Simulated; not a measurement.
# AlFe (Pm-3m): thermal expansion under pressure, part 2 of 4

How does compression alter the response of AlFe to heat?

DFT PBE, scalar-relativistic, plane waves, PAW.

So far. Step 2 (Probe on a coarse mesh): The start is under -6.0 GPa at this level and looks like a metal on this mesh.

## 5. Relaxing to small residual forces and stress

The thresholds are tightened for a last relaxation ahead of the phonons, and where mesh or smearing change with them the cell follows.

This step: DFT PBE, scalar-relativistic, plane waves, PAW.

The input, input.yaml:

```yaml
crystal:
  lattice:
    - [2.8743379547, 0.0, 0.0]
    - [0.0, 2.8743379547, 0.0]
    - [0.0, 0.0, 2.8743379547]
  atoms:
    - { symbol: Al, position: [0.0, 0.0, 0.0] }
    - { symbol: Fe, position: [0.5, 0.5, 0.5], spin: 0.77 }
kpoints:
  mp_grid: { grid: [16, 16, 16] }
hamiltonian:
  xc: pbe
scf:
  occupations: { method: gaussian, width: 0.15 }
  lower_state_search: "off"
output:
  forces: true
  stress: true
  eigenvalues: true
  populations: true
  write_density: true
  write_potential: true
  elf: true
  volumetric_format: npy
magnetization:
  spin_polarized: true
relax:
  adjacent_minimum: "off"
  f_tol: 0.001
  max_steps: 60
  cell: { stress_tol: 0.01 }
```

Launch:

```console
$ dft run input.yaml --threads 8 --pin off --max-ram 16384MiB --backend cpu --events-out ev --progress --plain --runs-dir out
```

Numbers of over 12 decimals in the logs are rounded to 6 here.

The program printed:

```text
[...]
Crystal: 2 atoms, lattice volume = 23.747 Å³
Basis set: ecut = 420 eV, 461 PW (Γ), exchange–correlation on 40×40×40 points (8 copies of the dense FFT grid, shifted against one another)
Bands: 14, of which v1, the nominal top of the filled ones, is band 10 counted from 1 (9 counted from 0)
Symmetry: 48 space group operations
[...]
k-points: 165 of 4096
[...]
Starting moments: Σ|m| = 0.77 μB on 1 of 2 sites
[...]
SCF iter   1: F=—  HF=-5018.890335 eV  |F-HF|=—  |Δ(HF+E_count)|=         —  Δρ=2.76e-2 (↑2.76e-2 ↓2.21e-2)  dr2=6.33e-1  dr2_m=8.74e-3  M=0.658 μB ∫|m|=0.718 μB  β_m=0.30  ethr=3.10e-3  ⟨swp⟩=4.1  Hψ=21171  notcnv=0
[...]
SCF iter  12: F=-5018.634225 eV  HF=-5018.634225 eV  |F-HF|=2.06e-9  |Δ(HF+E_count)|=   3.50e-8  Δρ=3.25e-6 (↑1.75e-6 ↓3.25e-6)  dr2=1.93e-9  dr2_m=6.23e-10  M=0.698 μB ∫|m|=0.799 μB  ethr=1.79e-11  ⟨swp⟩=4.3  Hψ=22403  notcnv=0
SCF 1 converged in 12 iterations: F = -5018.634225 eV  dr2 = 1.93e-9
[...]
relax step   1: F+E_penalty+E_count = -5018.63422473 eV  Δ(F+E_penalty+E_count) = +0.000e0 eV  max|allowed force component| = 1.445e-28 eV/Å  Δτ_max = 0.0000 Å  P = +0.108 GPa  Ω = 23.747 Å³  (12 SCF iters, dr2 threshold 1.00e-7 eV, accepted)
Crystal: 2 atoms, lattice volume = 23.756 Å³
[...]
SCF iter   5: F=-5018.634225 eV  HF=-5018.634225 eV  |F-HF|=1.22e-9  |Δ(HF+E_count)|=  2.12e-10  Δρ=1.95e-6 (↑1.95e-6 ↓7.60e-7)  dr2=1.35e-9  dr2_m=7.85e-11  M=0.699 μB ∫|m|=0.799 μB  ethr=3.74e-11  ⟨swp⟩=4.5  Hψ=20863  notcnv=0
SCF 2 converged in 5 iterations: F = -5018.634225 eV  dr2 = 1.35e-9
relax step   2: F+E_penalty+E_count = -5018.63422466 eV  Δ(F+E_penalty+E_count) = +7.647e-8 eV  max|allowed force component| = 4.224e-30 eV/Å  Δτ_max = 0.0000 Å  P = +0.040 GPa  Ω = 23.756 Å³  energy of the carried Pulay correction = -4.318e-6 eV  (5 SCF iters, dr2 threshold 2.92e-8 eV, accepted)
Crystal: 2 atoms, lattice volume = 23.762 Å³
[...]
SCF iter   4: F=-5018.634223 eV  HF=-5018.634223 eV  |F-HF|=1.29e-9  |Δ(HF+E_count)|=   4.15e-9  Δρ=3.66e-6 (↑7.95e-7 ↓3.66e-6)  dr2=1.82e-9  dr2_m=9.70e-10  M=0.699 μB ∫|m|=0.799 μB  ethr=2.11e-11  ⟨swp⟩=6.0  Hψ=20221  notcnv=0
SCF 3 converged in 4 iterations: F = -5018.634223 eV  dr2 = 1.82e-9
relax step   3: F+E_penalty+E_count = -5018.63422279 eV  Δ(F+E_penalty+E_count) = +1.870e-6 eV  max|allowed force component| = 1.272e-29 eV/Å  Δτ_max = 0.0000 Å  P = -0.001 GPa  Ω = 23.762 Å³  energy of the carried Pulay correction = -6.854e-6 eV  (4 SCF iters, dr2 threshold 4.00e-9 eV, accepted)
[...]
SCF iter   6: F=-5018.634234 eV  HF=-5018.634234 eV  |F-HF|=9.09e-13  |Δ(HF+E_count)|=    0.00e0  Δρ=4.66e-8 (↑3.41e-8 ↓4.66e-8)  dr2=7.63e-13  dr2_m=8.08e-14  M=0.699 μB ∫|m|=0.799 μB  ethr=1.00e-12  ⟨swp⟩=2.5  Hψ=17149  notcnv=0
SCF 4 converged in 6 iterations: F = -5018.634234 eV  dr2 = 7.63e-13
relax step   4: F+E_penalty+E_count = -5018.63423355 eV  Δ(F+E_penalty+E_count) = -1.076e-5 eV  max|allowed force component| = 1.063e-29 eV/Å  Δτ_max = 0.0000 Å  P = +0.000 GPa  Ω = 23.762 Å³  stress off target by 5.06e-5 GPa  SCF on the basis re-selected at this cell (its energy is not comparable with the rows above)  (6 SCF iters)
basis re-selected at this cell: Δ(F+E_penalty+E_count) = -1.076e-5 eV, ΔP = +0.001 GPa vs the last step (what re-selecting the basis moved, of the pressure what is left beyond the Pulay correction that the steps carried, after the strain that the cell walked since its last selection, with what the two solves' SCF thresholds leave and, on support functions, any second-order correction that the steps lacked; it is no m [...]
SCF converged after 6 iterations
Magnetization: 0.6987 μB (9.8494 up, 9.1506 down)
Absolute magnetization: 0.7995 μB (∫|ρ↑−ρ↓|, with the PAW one-centre terms)
[...]
Per-site moments (μB) at R_I (Å): [(-0.027247, 1.027026), (0.730109, 1.027026)]
Free energy (F): -5018.634234 eV
[...]
Internal energy: -5018.609729 eV  (E = F + TS)
E sigma→0 (E₀):  -5018.621981 eV
Entropy (-TS):   -0.024505 eV (-12.252 meV/atom)
Fermi energy:    14.082182 eV
[...]
--- Stress (GPa, compression-positive) ---
        0.000051      -0.000000       0.000000
        0.000000       0.000051       0.000000
       -0.000000       0.000000       0.000051
  P = ⅓ Tr σ = 0.0001 GPa (0.001 kbar)
--- Band table (eV; the first three rows and the last of 330) ---
  k-point 0 ↑: bands = [... 6 lower, 11.5394, 13.6866, 13.6866, 13.6866, 20.3783, 20.3783, 20.3783, 23.3424]
  k-point 1 ↑: bands = [... 6 lower, 11.5612, 13.6424, 13.6424, 13.6912, 19.7055, 20.4846, 20.4846, 23.3227]
  k-point 2 ↑: bands = [... 6 lower, 11.6240, 13.5210, 13.5210, 13.7044, 18.4617, 20.7923, 20.7923, 23.2644]
  k-point 164 ↓: bands = [... 6 lower, 10.8369, 15.1165, 15.1165, 17.0506, 17.0506, 17.0506, 18.2261, 20.3987]
--- Relaxed structure (3 steps of the walk, 3 accepted, 1 SCFs on fresh bases) ---
[...]
cell:  # Å, volume = 23.7618 Å³
    - [2.874926, 0, 0.0]
    - [0.0, 2.874926, 0.0]
    - [0.0, 0.0, 2.874926]
  atoms:
    - { symbol: Al, position: [0, 0, 0] }
    - { symbol: Fe, position: [0.5, 0.5, 0.5] }
--- Löwdin populations: 2 sites ---
  site symbol       q [e]    m [muB]
     0     Al      3.1474    -0.0626
     1     Fe     15.6949     0.7599
  spilling = 0.008300 (of n_electrons = 19.000000)
```

Wall time 3.7 s (8 threads of Arm Neoverse V2, shared host); peak memory 0.41 GiB.

Little changed from the start: no atom moved by 0.005 Å and no cell edge by 0.1 %.

Numbers from this step:

```
magnetization          : 0.6987 μB
absolute magnetization : 0.7995 μB
site moments           : -0.02725, 0.7301 μB
pressure               : 5.06e-5 GPa
volume per atom        : 11.88 Å³/atom
```

Spin density in the ac plane at fractional y = 0.000, with atoms of Al within 0.2 Å of it.

Ten even steps from '_' (-8.22 × 1e-3 e/Å³) to '@' (1.48 × 1e-3 e/Å³):
```
**##**==..____....____..==**##
****++==::....::::....::==++**
++====--::----====----::--====
....::::--==++++++++==--::::..
____..--==++**####**++==--..__
____..--++**%%@@@@%%**++--..__
__..::==++##@@@@@@@@##++==::..
__..::==++##@@@@@@@@##++==::..
____..--++**%%@@@@%%**++--..__
____..--==++**####**++==--..__
....::::--==++++++++==--::::..
++====--::----====----::--====
****++==::....::::....::==++**
**##**==..____....____..==**##
##****++..____________..++****
```
Columns run along a (2.9 Å), rows up along c (2.9 Å). Atoms in or near the plane, at fractional coordinates: Al at (0.00, 0.00).

Electrostatic potential energy in the ac plane at fractional y = 0.000, with atoms of Al within 0.2 Å of it. With pseudopotentials it is smooth inside the atoms' cores, unlike the true potential.

Values in eV, 15 rows by 15 columns:
```
10  9  3 -3 -2  6 12 14 14 12  6 -2 -3  3  9
 5  3 -1 -4  1  8 13 14 14 13  8  1 -4 -1  3
-2 -3 -4 -1  5 11 14 15 15 14 11  5 -1 -4 -3
-2 -2  1  5 10 13 14 15 15 14 13 10  5  1 -2
 5  6  8 11 13 14 15 15 15 15 14 13 11  8  6
12 12 13 14 14 15 15 16 16 15 15 14 14 13 12
14 14 14 15 15 15 16 16 16 16 15 15 15 14 14
14 14 14 15 15 15 16 16 16 16 15 15 15 14 14
12 12 13 14 14 15 15 16 16 15 15 14 14 13 12
 5  6  8 11 13 14 15 15 15 15 14 13 11  8  6
-2 -2  1  5 10 13 14 15 15 14 13 10  5  1 -2
-2 -3 -4 -1  5 11 14 15 15 14 11  5 -1 -4 -3
 5  3 -1 -4  1  8 13 14 14 13  8  1 -4 -1  3
10  9  3 -3 -2  6 12 14 14 12  6 -2 -3  3  9
11 10  5 -2 -2  5 12 14 14 12  5 -2 -2  5 10
```
Columns run along a (2.9 Å; values clipped at the 3rd and 97th percentile), rows up along c (2.9 Å). Atoms in or near the plane, at fractional coordinates: Al at (0.00, 0.00).

Valence density in the ac plane at fractional y = 0.000, with atoms of Al within 0.2 Å of it. It is the smooth field of the valence electrons, not physical close to the nuclei.

Ten even steps from '0' (0.06 e/Å³) to '9' (0.27 e/Å³):
```
001378888887310
012588888888521
335799888899753
678999988999987
888999999999988
888899999999888
888889999998888
888889999998888
888899999999888
888999999999988
678999988999987
335799888899753
012588888888521
001378888887310
000368888886300
```
Columns run along a (2.9 Å), rows up along c (2.9 Å). Atoms in or near the plane, at fractional coordinates: Al at (0.00, 0.00).

The residual pressure is 5.1e-5 GPa, small enough for phonons.

## 6. Relaxation under pressure, pressure 2 GPa

The study at pressure needs a start near its own equilibrium, so the cell is first relaxed to that pressure.

input.yaml, the sections that differ from step 5:

```yaml
crystal:
  lattice:
    - [2.8749261957, 0.0, 0.0]
    - [0.0, 2.8749261957, 0.0]
    - [0.0, 0.0, 2.8749261957]
  atoms:
    - { symbol: Al, position: [0.0, 0.0, 0.0] }
    - { symbol: Fe, position: [0.5, 0.5, 0.5], spin: 0.8 }
output:
  forces: true
  stress: true
  eigenvalues: true
  populations: true
relax:
  adjacent_minimum: "off"
  f_tol: 0.001
  max_steps: 60
  cell: { stress_tol: 0.05, p_target: 2.0 }
# kpoints, hamiltonian, scf, magnetization: as in step 5
```

The program printed:

```text
[...]
Crystal: 2 atoms, lattice volume = 23.762 Å³
Basis set: ecut = 420 eV, 461 PW (Γ), exchange–correlation on 40×40×40 points (8 copies of the dense FFT grid, shifted against one another)
Bands: 14, of which v1, the nominal top of the filled ones, is band 10 counted from 1 (9 counted from 0)
Symmetry: 48 space group operations
[...]
cell:  # Å, volume = 23.4980 Å³
    - [2.864245, 0.0, 0]
    - [0.0, 2.864245, 0.0]
    - [0, 0.0, 2.864245]
  atoms:
    - { symbol: Al, position: [0, 0, 0] }
    - { symbol: Fe, position: [0.5, 0.5, 0.5] }
--- Löwdin populations: 2 sites ---
  site symbol       q [e]    m [muB]
     0     Al      3.1412    -0.0605
     1     Fe     15.7010     0.7514
  spilling = 0.008302 (of n_electrons = 19.000000)
[key lines of the parts left out:]
SCF converged after 6 iterations
Magnetization: 0.6925 μB (9.8462 up, 9.1538 down)
Free energy (F): -5018.632603 eV
Fermi energy:    14.260658 eV
P = ⅓ Tr σ = 2.0084 GPa (20.084 kbar)
```

It took 3.8 s on 8 threads; peak memory 0.4 GiB.

Relaxation path:

| step | energy less that of the first step (eV) | largest force component (eV/Å) | pressure (GPa) | volume (Å³) |
| --- | --- | --- | --- | --- |
| 1 | 0.0000 | 0.0000 | 0.00 | 23.76 |
| 2 | 0.0006 | 0.0000 | 1.28 | 23.59 |
| 3 | 0.0015 | 0.0000 | 2.01 | 23.50 |
| 4* | 0.0016 | 0.0000 | 2.01 | 23.50 |

Relaxation steps marked * repeat the geometry before them on a plane-wave basis chosen anew for their cell, so energy and pressure can jump there.

The run keeps the 48 symmetry operations that it works with, so distortions that break them were not tested.

| conventional cell, symmetrised | before | after | change |
| --- | --- | --- | --- |
| a (Å) | 2.875 | 2.864 | -0.4 % |
| b (Å) | 2.875 | 2.864 | -0.4 % |
| c (Å) | 2.875 | 2.864 | -0.4 % |
| volume (Å³/atom) | 11.88 | 11.75 | -1.1 % |

The relaxed structure:

```xyz
2
Lattice="2.8642 0.0000 0.0000 0.0000 2.8642 0.0000 0.0000 0.0000 2.8642" Properties=species:S:1:pos:R:3 pbc="T T T"
Al    0.0000    0.0000    0.0000
Fe    1.4321    1.4321    1.4321
```

Numbers from this step:

| Property | Result |
| --- | --- |
| magnetization | 0.6925 μB |
| absolute magnetization | 0.7895 μB |
| site moments | -0.02620, 0.7214 μB |
| pressure | 2.008 GPa |
| volume per atom | 11.75 Å³/atom |

The cell shrank by 1.1 % in volume.

[end of part 2 of 4]

[Logs are printed without paths, hosts, clocks, repeated set-up lines and the standing remarks that a program may print on its own settings, such as how far it seeks lower states.]

[Hosts, paths, dates, database ids (printed as entryN), source tags and the programs' standing remarks are cut or masked in the printed files.]

[A step with changed settings may run another functional than the one named; its input shows which.]
